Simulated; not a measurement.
**HfS2 on SnS2: bands of a van der Waals stack**

On which sheet do the band edges of HfS2 on SnS2 lie?

Main program and level: unnamed code; DFT, PBE, plane-wave PAW, default files, scalar-relativistic, in the first sound run; inputs show where later runs differ.

## (1) The structure

The cell holds 6 atoms: 4 S, 1 Hf and 1 Sn. Cell: a = 3.658 Å, b = 3.658 Å, c = 22.931 Å, α = 90.0°, β = 90.0°, γ = 120.0°. It derives from HfS2 and SnS2. How the cell was made: stack; lower: SnS2; upper: HfS2; cells lower: 1; cells upper: 1; strain percent: 0.5. Regions: upper, 3 atoms (2 S and 1 Hf); lower, 3 atoms (2 S and 1 Sn). Vacuum lies along c.

Structure file:

```cif
data_structure
_symmetry_space_group_name_H-M 'P 1'
_symmetry_Int_Tables_number 1
_cell_length_a 3.6578
_cell_length_b 3.6578
_cell_length_c 22.9309
_cell_angle_alpha 90.000
_cell_angle_beta 90.000
_cell_angle_gamma 120.000
_cell_volume 265.69
loop_
_atom_site_label
_atom_site_type_symbol
_atom_site_fract_x
_atom_site_fract_y
_atom_site_fract_z
_atom_site_occupancy
S1 S 0.66667 0.33333 0.69473 1
Hf2 Hf 0.00000 0.00000 0.63240 1
S3 S 0.33333 0.66667 0.57006 1
S4 S 0.66667 0.33333 0.43269 1
Sn5 Sn 0.33333 0.66667 0.36899 1
S6 S 0.00000 0.00000 0.30527 1
```

## (2) Relaxing the atoms

Levels and vacuum steps follow bond lengths, so the atoms are relaxed first. A dipole correction cancels the field between unlike faces. A dispersion term is on, which sets the spacing of the sheets.

Contents of input.yaml:

```yaml
crystal:
  lattice:
    - [3.65775553, 0.0, 0.0]
    - [-1.828877765, 3.1677092098, 0.0]
    - [0.0, 0.0, 22.9308705265]
  atoms:
    - { symbol: S, position: [0.666666667, 0.333333334, 0.694734659] }
    - { symbol: Hf, position: [0.0, 0.0, 0.632399341] }
    - { symbol: S, position: [0.333333333, 0.666666666, 0.570064023] }
    - { symbol: S, position: [0.666666667, 0.333333333, 0.432694619] }
    - { symbol: Sn, position: [0.333333333, 0.666666667, 0.36898757] }
    - { symbol: S, position: [0.0, 0.0, 0.305265341] }
kpoints:
  mp_grid: { grid: [12, 12, 1] }
scf:
  occupations: { method: fermi_dirac, width: 0.02 }
  n_extra_bands: 8
hamiltonian:
  xc: pbe
  pseudopotentials: { kind: paw }
  dispersion: d3bj
output:
  forces: true
  write_potential: true
  volumetric_format: []
efield:
  axis: 3
  dipole_correction: true
relax:
  f_tol: 0.03
  max_steps: 45
```

Run with:

```
> dft run input.yaml --threads 8 --pin off --max-ram 14336MiB --backend cpu --events-out ev --progress --plain --runs-dir out
```

Numbers of over 12 decimals in the logs are rounded to 6 here.

The program printed:

```text
scf.n_extra_bands = 8 over 32 filled bands (N_el = 64.0): the run solves 40 bands
Engine: dft, aarch64-unknown-linux-gnu
Pseudopotentials: kind: paw
Pseudopotential: S, paw, valence charge 6, recommended cutoff 420 eV (normal), S.paw
Pseudopotential: Hf, paw, valence charge 26, recommended cutoff 420 eV (normal), Hf.paw
Pseudopotential: Sn, paw, valence charge 14, recommended cutoff 420 eV (normal), Sn.paw
Functional definition: PBE
  parameter kappa = 0.804
  parameter beta = 0.066725
  exchange = pbe_x(kappa = kappa, mu = beta*pi^2/3)
  correlation = pbe_c(beta = beta)
Crystal: 6 atoms, lattice volume = 265.693 Å³
Basis set: ecut = 420 eV, 5165 PW (Γ), exchange–correlation on 50×50×320 points (8 copies of the dense FFT grid, shifted against one another)
Bands: 40, of which v1, the nominal top of the filled ones, is band 32 counted from 1 (31 counted from 0)
Symmetry: 6 space group operations
Space group: P3m1 (ITA 156), of the structure as read, at distance tolerance 6.4e-5 Å
k-points: 19 of 144 (time reversal used)
Non-local potential: S, projectors of the file, l = 0: 2, l = 1: 2, l = 2: 2
Non-local potential: Hf, projectors of the file, l = 0: 3, l = 1: 2, l = 2: 2, l = 3: 3
Non-local potential: Sn, projectors of the file, l = 0: 2, l = 1: 2, l = 2: 2, l = 3: 2
PAW form: soft (Blöchl's): semilocal exchange-correlation on the pseudo side does not see the compensation charge
PAW one-centre angular grid: S, 110 points (default); XC on 64 Gauss nodes
PAW one-centre angular grid: Hf, 590 points (default); XC on 64 Gauss nodes
PAW one-centre angular grid: Sn, 590 points (default); XC on 64 Gauss nodes
Initial density: superposition of atomic densities (neutral atoms: chi_scale 0, normalization atom), corrected by the library's trained network
Initial wavefunctions: pseudopotential atomic-orbital guess
Functional: x = pbe(κ = 0.804, μ = 0.219515), c = pbe(β = 0.066725)
SCF iter   1: F=—  HF=-25361.266488 eV  |F-HF|=—  |Δ(HF+E_count)|=         —  Δρ=1.17e-3  dr2=1.32e-2  ethr=1.77e-3  p=0.011 e·Å  D=7.70e-3 V/Å  ΔV_dip=-0.18 eV  dr2_dipole=1.98e-3  V_vac-E_F(+/−)=5.69/5.86 eV  ⟨swp⟩=10.6  Hψ=3874  notcnv=0  defer=1
efield: sawtooth ramp at fractional position 0.9500 (placed from the atoms, in the widest stretch of the axis that holds none; the zero of the levels goes with the place), width 0.1000; the density the first Hamiltonian is built on has a dipole p = 0.011 e·Å; the dipole correction subtracts the counter field D = 7.70e-3 V/Å, which shifts the + side's vacuum level by -0.18 eV against the − side's; the planar-averaged density in the ramp window peaks in size at 6.2e-5 e/Å³
preconditioner: auto → Resta (q_TF=auto, 2.152 Å⁻¹)  ε∞=2.5  [insulator: Δε(μ)=1.356 eV  Ē_g=13.719 eV  σ=0.020 eV  W_gap=1.00  n_scr=56 (ndim 8)  ℏωp=17.0 eV  f_vac=0.483  D(μ)=0.00/eV (n_scr^D=0)  ε∞_Penn≈2.5  vacuum switching on, ρ_ref=1.4e-2 e/Å³]
SCF iter   2: F=—  HF=-25361.267106 eV  |F-HF|=—  |Δ(HF+E_count)|=   6.18e-4  Δρ=7.95e-4  dr2=5.46e-3  ethr=2.07e-5  p=-0.003 e·Å  D=-1.86e-3 V/Å  ΔV_dip=0.04 eV  dr2_dipole=4.26e-4  V_vac-E_F(+/−)=5.81/5.77 eV  ⟨swp⟩=3.0  Hψ=1555  notcnv=0  defer=70
SCF iter   3: F=—  HF=-25361.266741 eV  |F-HF|=—  |Δ(HF+E_count)|=   3.65e-4  Δρ=4.03e-4  dr2=1.01e-3  ethr=8.52e-6  p=0.003 e·Å  D=2.10e-3 V/Å  ΔV_dip=-0.05 eV  dr2_dipole=1.91e-4  V_vac-E_F(+/−)=5.74/5.79 eV  ⟨swp⟩=2.1  Hψ=945  notcnv=0  defer=70
SCF iter   4: F=—  HF=-25361.266973 eV  |F-HF|=—  |Δ(HF+E_count)|=   2.31e-4  Δρ=1.84e-4  dr2=1.51e-4  ethr=1.57e-6  p=0.000 e·Å  D=1.79e-4 V/Å  ΔV_dip=-0.00 eV  dr2_dipole=3.67e-6  V_vac-E_F(+/−)=5.78/5.79 eV  ⟨swp⟩=2.0  Hψ=872  notcnv=0  defer=70
SCF iter   5: F=—  HF=-25361.267115 eV  |F-HF|=—  |Δ(HF+E_count)|=   1.42e-4  Δρ=5.99e-5  dr2=1.80e-5  ethr=2.36e-7  p=-0.000 e·Å  D=-5.04e-5 V/Å  ΔV_dip=0.00 eV  dr2_dipole=4.55e-6  V_vac-E_F(+/−)=5.80/5.79 eV  ⟨swp⟩=2.5  Hψ=1217  notcnv=0  defer=70
SCF iter   6: F=-25361.267117 eV  HF=-25361.267122 eV  |F-HF|=4.74e-6  |Δ(HF+E_count)|=   6.77e-6  Δρ=2.77e-5  dr2=6.00e-6  ethr=2.81e-8  p=-0.001 e·Å  D=-5.11e-4 V/Å  ΔV_dip=0.01 eV  dr2_dipole=9.83e-7  V_vac-E_F(+/−)=5.80/5.79 eV  ⟨swp⟩=12.7  Hψ=7507  notcnv=0
SCF 1 converged in 6 iterations: F = -25361.267117 eV  dr2 = 6.00e-6
  greatest PAW one-centre occupation: 0.999 electrons in one spin orbital (limit 2), on the Hf atom at site 1 (counted from 0), in its partial waves of l = 0
relax step   1: F+E_penalty+E_count = -25361.26711678 eV  Δ(F+E_penalty+E_count) = +0.000e0 eV  max|allowed force component| = 3.069e-1 eV/Å  Δτ_max = 0.0000 Å  (6 SCF iters, dr2 threshold 2.25e-5 eV, accepted)
Initial density: handed on by an earlier stage of this run
Initial wavefunctions: those handed on with the density
iter 1 solved again at ethr=2.14e-4 eV; its pass at ethr=3.10e-3 eV (dr2=1.37e-1 eV) is discarded
SCF iter   1: F=—  HF=-25361.288960 eV  |F-HF|=—  |Δ(HF+E_count)|=         —  Δρ=8.52e-3  dr2=1.40e-1  ethr=2.14e-4  p=-0.001 e·Å  D=-5.11e-4 V/Å  ΔV_dip=0.01 eV  dr2_dipole=9.36e-4  V_vac-E_F(+/−)=5.83/5.82 eV  ⟨swp⟩=2.0  Hψ=3432  notcnv=0  defer=49
efield: sawtooth ramp at fractional position 0.9500 (handed on by an earlier solve), width 0.1000; the density the first Hamiltonian is built on has a dipole p = -0.001 e·Å; the dipole correction subtracts the counter field D = -5.11e-4 V/Å, which shifts the + side's vacuum level by +0.01 eV against the − side's; the planar-averaged density in the ramp window peaks in size at 1.9e-7 e/Å³
preconditioner: auto → Resta (q_TF=auto, 2.152 Å⁻¹)  ε∞=2.6  [insulator: Δε(μ)=1.189 eV  Ē_g=13.651 eV  σ=0.020 eV  W_gap=1.00  n_scr=56 (ndim 8)  ℏωp=17.0 eV  f_vac=0.490  D(μ)=0.00/eV (n_scr^D=0)  ε∞_Penn≈2.6  vacuum switching on, ρ_ref=1.4e-2 e/Å³]
SCF iter   2: F=—  HF=-25361.273120 eV  |F-HF|=—  |Δ(HF+E_count)|=   1.58e-2  Δρ=4.14e-3  dr2=5.05e-2  ethr=2.14e-4  p=0.009 e·Å  D=6.25e-3 V/Å  ΔV_dip=-0.14 eV  dr2_dipole=1.09e-3  V_vac-E_F(+/−)=5.67/5.82 eV  ⟨swp⟩=2.8  Hψ=963  notcnv=0  defer=49
SCF iter   3: F=—  HF=-25361.271722 eV  |F-HF|=—  |Δ(HF+E_count)|=   1.40e-3  Δρ=2.67e-3  dr2=3.64e-2  ethr=7.90e-5  p=-0.004 e·Å  D=-2.74e-3 V/Å  ΔV_dip=0.06 eV  dr2_dipole=1.15e-3  V_vac-E_F(+/−)=5.93/5.87 eV  ⟨swp⟩=3.0  Hψ=1020  notcnv=0  defer=65
SCF iter   4: F=—  HF=-25361.268617 eV  |F-HF|=—  |Δ(HF+E_count)|=   3.10e-3  Δρ=3.50e-4  dr2=4.55e-4  ethr=5.68e-5  p=0.002 e·Å  D=1.05e-3 V/Å  ΔV_dip=-0.02 eV  dr2_dipole=2.42e-9  V_vac-E_F(+/−)=5.83/5.85 eV  ⟨swp⟩=2.8  Hψ=972  notcnv=0  defer=67
[...]
Residual-converged pass: ⟨swp⟩=1.0  Hψ=836  notcnv=0  max |occ|·‖R‖ = 7.0e-9 eV (tolerance 1.0e-8 eV)  dr2=9.49e-7  dr2_onsite=1.90e-7  max |Δocc| = 2.3e-26
relax step   2: F+E_penalty+E_count = -25361.26859399 eV  Δ(F+E_penalty+E_count) = -1.477e-3 eV  max|allowed force component| = 3.747e-1 eV/Å  Δτ_max = 0.1910 Å  (8 SCF iters, dr2 threshold 5.89e-6 eV, accepted)
SCF iter   1: F=—  HF=-25361.286561 eV  |F-HF|=—  |Δ(HF+E_count)|=         —  Δρ=2.93e-3  dr2=1.70e-2  ethr=2.71e-4  p=0.001 e·Å  D=8.91e-4 V/Å  ΔV_dip=-0.02 eV  dr2_dipole=1.25e-4  V_vac-E_F(+/−)=5.82/5.84 eV  ⟨swp⟩=5.3  Hψ=2215  notcnv=0  defer=70
efield: sawtooth ramp at fractional position 0.9500 (handed on by an earlier solve), width 0.1000; the density the first Hamiltonian is built on has a dipole p = 0.001 e·Å; the dipole correction subtracts the counter field D = 8.91e-4 V/Å, which shifts the + side's vacuum level by -0.02 eV against the − side's; the planar-averaged density in the ramp window peaks in size at 3.7e-7 e/Å³
preconditioner: auto → Resta (q_TF=auto, 2.152 Å⁻¹)  ε∞=2.5  [insulator: Δε(μ)=1.294 eV  Ē_g=13.713 eV  σ=0.020 eV  W_gap=1.00  n_scr=56 (ndim 8)  ℏωp=17.0 eV  f_vac=0.487  D(μ)=0.00/eV (n_scr^D=0)  ε∞_Penn≈2.5  vacuum switching on, ρ_ref=1.4e-2 e/Å³]
SCF iter   2: F=—  HF=-25361.283950 eV  |F-HF|=—  |Δ(HF+E_count)|=   2.61e-3  Δρ=1.45e-3  dr2=5.14e-3  ethr=2.66e-5  p=-0.002 e·Å  D=-1.60e-3 V/Å  ΔV_dip=0.04 eV  dr2_dipole=1.16e-4  V_vac-E_F(+/−)=5.87/5.83 eV  ⟨swp⟩=2.1  Hψ=1112  notcnv=0  defer=70
SCF iter   3: F=—  HF=-25361.283692 eV  |F-HF|=—  |Δ(HF+E_count)|=   2.58e-4  Δρ=8.19e-4  dr2=3.56e-3  ethr=8.04e-6  p=0.003 e·Å  D=1.75e-3 V/Å  ΔV_dip=-0.04 eV  dr2_dipole=2.27e-4  V_vac-E_F(+/−)=5.78/5.82 eV  ⟨swp⟩=2.1  Hψ=1021  notcnv=0  defer=70
SCF iter   4: F=—  HF=-25361.283366 eV  |F-HF|=—  |Δ(HF+E_count)|=   3.26e-4  Δρ=1.30e-4  dr2=8.29e-5  ethr=5.56e-6  p=-0.001 e·Å  D=-3.96e-4 V/Å  ΔV_dip=0.01 eV  dr2_dipole=8.71e-6  V_vac-E_F(+/−)=5.83/5.82 eV  ⟨swp⟩=2.0  Hψ=926  notcnv=0  defer=70
SCF iter   5: F=—  HF=-25361.283371 eV  |F-HF|=—  |Δ(HF+E_count)|=   4.51e-6  Δρ=5.80e-5  dr2=1.67e-5  ethr=1.30e-7  p=0.000 e·Å  D=2.27e-4 V/Å  ΔV_dip=-0.01 eV  dr2_dipole=2.11e-6  V_vac-E_F(+/−)=5.82/5.82 eV  ⟨swp⟩=2.6  Hψ=1178  notcnv=0  defer=70
SCF iter   6: F=-25361.283367 eV  HF=-25361.283369 eV  |F-HF|=2.24e-6  |Δ(HF+E_count)|=   1.21e-6  Δρ=2.55e-5  dr2=3.01e-6  ethr=1.37e-8  p=-0.000 e·Å  D=-3.12e-5 V/Å  ΔV_dip=0.00 eV  dr2_dipole=7.22e-7  V_vac-E_F(+/−)=5.82/5.82 eV  ⟨swp⟩=12.7  Hψ=7547  notcnv=0
SCF 3 converged in 6 iterations: F = -25361.283367 eV  dr2 = 3.01e-6
relax step   3: F+E_penalty+E_count = -25361.28336719 eV  Δ(F+E_penalty+E_count) = -1.477e-2 eV  max|allowed force component| = 2.722e-2 eV/Å  Δτ_max = 0.0785 Å  (6 SCF iters, dr2 threshold 8.77e-6 eV, accepted)
iter 1 solved again at ethr=4.59e-9 eV; its pass at ethr=3.10e-3 eV (dr2=2.94e-6 eV) is discarded
SCF iter   1: F=—  HF=-25361.283444 eV  |F-HF|=—  |Δ(HF+E_count)|=         —  Δρ=2.54e-5  dr2=2.94e-6  ethr=4.59e-9  p=-0.000 e·Å  D=-3.12e-5 V/Å  ΔV_dip=0.00 eV  dr2_dipole=7.07e-7  V_vac-E_F(+/−)=5.82/5.82 eV  ⟨swp⟩=1.0  Hψ=1976  notcnv=0  defer=70
efield: sawtooth ramp at fractional position 0.9500 (handed on by an earlier solve), width 0.1000; the density the first Hamiltonian is built on has a dipole p = -0.000 e·Å; the dipole correction subtracts the counter field D = -3.12e-5 V/Å, which shifts the + side's vacuum level by +0.00 eV against the − side's; the planar-averaged density in the ramp window peaks in size at 4.1e-7 e/Å³
preconditioner: auto → Resta (q_TF=auto, 2.152 Å⁻¹)  ε∞=2.5  [insulator: Δε(μ)=1.261 eV  Ē_g=13.712 eV  σ=0.020 eV  W_gap=1.00  n_scr=56 (ndim 8)  ℏωp=17.0 eV  f_vac=0.488  D(μ)=0.00/eV (n_scr^D=0)  ε∞_Penn≈2.5  vacuum switching on, ρ_ref=1.4e-2 e/Å³]
SCF iter   2: F=—  HF=-25361.283370 eV  |F-HF|=—  |Δ(HF+E_count)|=   7.38e-5  Δρ=1.70e-5  dr2=2.11e-6  ethr=4.59e-9  p=0.000 e·Å  D=1.72e-4 V/Å  ΔV_dip=-0.00 eV  dr2_dipole=5.99e-7  V_vac-E_F(+/−)=5.82/5.82 eV  ⟨swp⟩=3.0  Hψ=1212  notcnv=0  defer=70
SCF iter   3: F=—  HF=-25361.283370 eV  |F-HF|=—  |Δ(HF+E_count)|=   1.77e-7  Δρ=1.08e-5  dr2=2.54e-7  ethr=3.29e-9  p=0.000 e·Å  D=6.09e-5 V/Å  ΔV_dip=-0.00 eV  dr2_dipole=2.81e-8  V_vac-E_F(+/−)=5.82/5.82 eV  ⟨swp⟩=2.0  Hψ=809  notcnv=0  defer=70
SCF iter   4: F=-25361.283370 eV  HF=-25361.283370 eV  |F-HF|=8.88e-9  |Δ(HF+E_count)|=   1.89e-7  Δρ=2.70e-6  dr2=2.49e-8  ethr=1.56e-10  p=0.000 e·Å  D=9.29e-5 V/Å  ΔV_dip=-0.00 eV  dr2_dipole=1.68e-9  V_vac-E_F(+/−)=5.82/5.82 eV  ⟨swp⟩=10.0  Hψ=5527  notcnv=0
SCF 4 converged in 4 iterations: F = -25361.283370 eV  dr2 = 2.49e-8
relax step   4: F+E_penalty+E_count = -25361.28336980 eV  Δ(F+E_penalty+E_count) = -2.609e-6 eV  max|allowed force component| = 2.780e-2 eV/Å  Δτ_max = 0.0000 Å  (4 SCF iters, accepted)
NSCF: frozen V_eff on 19 k-points
the band table was solved once a step of the walk had ended and its energy, with any forces and stress, was formed, with the checks that follow a solve (4394 applications of the Hamiltonian). They found nothing against the state; the energy, forces and stress were not computed again (output.eigenvalues in the input reference)
SCF converged after 4 iterations
Free energy (F): -25361.283370 eV
Harris-Foulkes:  -25361.283370 eV  (|F-HF|=8.88e-9)
Internal energy: -25361.283370 eV  (E = F + TS)
E sigma→0 (E₀):  -25361.283370 eV
Fermi energy:    1.401284 eV
Dipole field:    D = 0.000045 V/Å  (p = 0.000066 e·Å, saw-weighted, corrected)
Work function:   Φ+ = 5.8202 eV   Φ− = 5.8212 eV
Levels:          The Fermi level and band energies are counted from a zero that moves with the ramp; work functions are not
--- Per-component energies (eV) ---
  E_band       = -789.208257
  E_kinetic    = 1033.881982
  E_local      = -45972.178730  (includes V_loc(G=0)·N_el)
  E_nonlocal   = -1159.982356
  E_hartree    = 22488.741674
  E_xc         = -1068.367328
  E_vxc        = -708.933213  (∫ρ·V_xc dr)
  E_paw        = -13470.517048  (= ΣΔE_a)
  E_vpaw       = 1040.524807  (= ΣTr[D̂ρ^β])
  E_aug_tail   = 0.000005  (compensation charges beyond the density's cutoff)
  E_efield     = 0.000000  (sawtooth field / dipole correction)
  E_vefield    = -0.001632  (∫n·V_field dr)
  E_ewald      = 12788.791543
  E_disp       = -1.653110  (pairwise vdW)
  E_smearing   = -0.000000  (= −TS)
  E_closure    = -0.000000  (closes the sum)
  Σ components = -25361.283370   (vs F -25361.283370, Δ=0.00e0)
--- Forces (eV/Å), atoms counted from 1 ---
  atom   1  S      0.00000000    -0.00000000     0.00141053
  atom   2  Hf    -0.00000000     0.00000000    -0.01376137
  atom   3  S     -0.00000000     0.00000000    -0.00242556
  atom   4  S      0.00000000    -0.00000000     0.02779689
  atom   5  Sn    -0.00000000     0.00000000     0.00915189
  atom   6  S     -0.00000000     0.00000000    -0.02218007
  max |Σ_I F_I| component: 7.69e-6 eV/Å
--- Band table (eV; the first three rows and the last of 19) ---
  k-point 0: bands = [... 28 lower, 0.3539, 0.3539, 0.7743, 0.7743, 2.8641, 2.8641, 2.9950, 3.7042, ... 4 higher]
  k-point 1: bands = [... 28 lower, 0.2731, 0.4135, 0.4701, 0.5883, 2.8930, 3.1096, 3.2519, 3.8771, ... 4 higher]
  k-point 2: bands = [... 28 lower, -0.3117, 0.1919, 0.4515, 0.5644, 2.7559, 3.4279, 3.6194, 4.2009, ... 4 higher]
  k-point 18: bands = [... 28 lower, -1.0001, -0.9716, -0.2131, -0.1901, 3.1384, 3.5479, 4.4397, 4.4547, ... 4 higher]
--- Relaxed structure (4 steps of the walk, 4 accepted, 0 SCFs on fresh bases) ---
  F+E_penalty+E_count = -25361.28336980 eV   max|allowed force component| = 2.780e-2 eV/Å
  atoms:
    - { symbol: S, position: [0.666667, 0.333333, 0.691050] }
    - { symbol: Hf, position: [0, 0, 0.628390] }
    - { symbol: S, position: [0.333333, 0.666667, 0.565810] }
    - { symbol: S, position: [0.666667, 0.333333, 0.437599] }
    - { symbol: Sn, position: [0.333333, 0.666667, 0.372984] }
    - { symbol: S, position: [0, 0, 0.308314] }
```

Wall time 8.1 s (8 threads of Arm Neoverse V2, shared host); peak memory 0.87 GiB; 59 s of CPU time.

Relaxation path:

```csv
step,energy less that of the first step (eV),largest force component (eV/Å)
1,0.0000,0.3069
2,-0.0015,0.3747
3,-0.0163,0.0272
4,-0.0163,0.0278
```

Forces are held to the 6 operations that the run works with; a distortion that breaks them can't arise in this run.

The atoms that moved most (Å):

```csv
atom,dx,dy,dz,length
S4,0.000,0.000,0.112,0.112
S3,0.000,0.000,-0.098,0.098
Hf2,0.000,0.000,-0.092,0.092
Sn5,0.000,0.000,0.092,0.092
S1,0.000,0.000,-0.084,0.084
S6,0.000,0.000,0.070,0.070
```

Final coordinates:

```xyz
6
Lattice="3.6578 0.0000 0.0000 -1.8289 3.1677 0.0000 0.0000 0.0000 22.9309" Properties=species:S:1:pos:R:3
S     1.8289    1.0559   15.8464
Hf    0.0000    0.0000   14.4095
S     0.0000    2.1118   12.9745
S     1.8289    1.0559   10.0345
Sn    0.0000    2.1118    8.5528
S     0.0000    0.0000    7.0699
```

This step gave:

* free energy: -25361.2834 eV
* Fermi energy: 1.401 eV
* symmetry operations: 6
* gap on the k-mesh: 1.262 eV
* ionisation potential, upper face: 6.447 eV
* upper vacuum level less the lowest empty level (Kohn–Sham affinity): 5.184 eV
* ionisation potential, lower face: 6.449 eV

The relaxation ends 2.7 meV an atom lower, with a largest force component of 0.028 eV/Å.

(Continued in part 2 of 4.)

[Logs are printed without paths, hosts, clocks, repeated set-up lines and the standing remarks that a program may print on its own settings, such as how far it seeks lower states.]

[Hosts, paths, dates, database ids (printed as entryN), source tags and the programs' standing remarks are cut or masked in the printed files.]

[Maps of the electrostatic potential energy from the program leave out the sawtooth potential of an applied field or a dipole correction, so their vacuum need not be flat; work functions include it.]
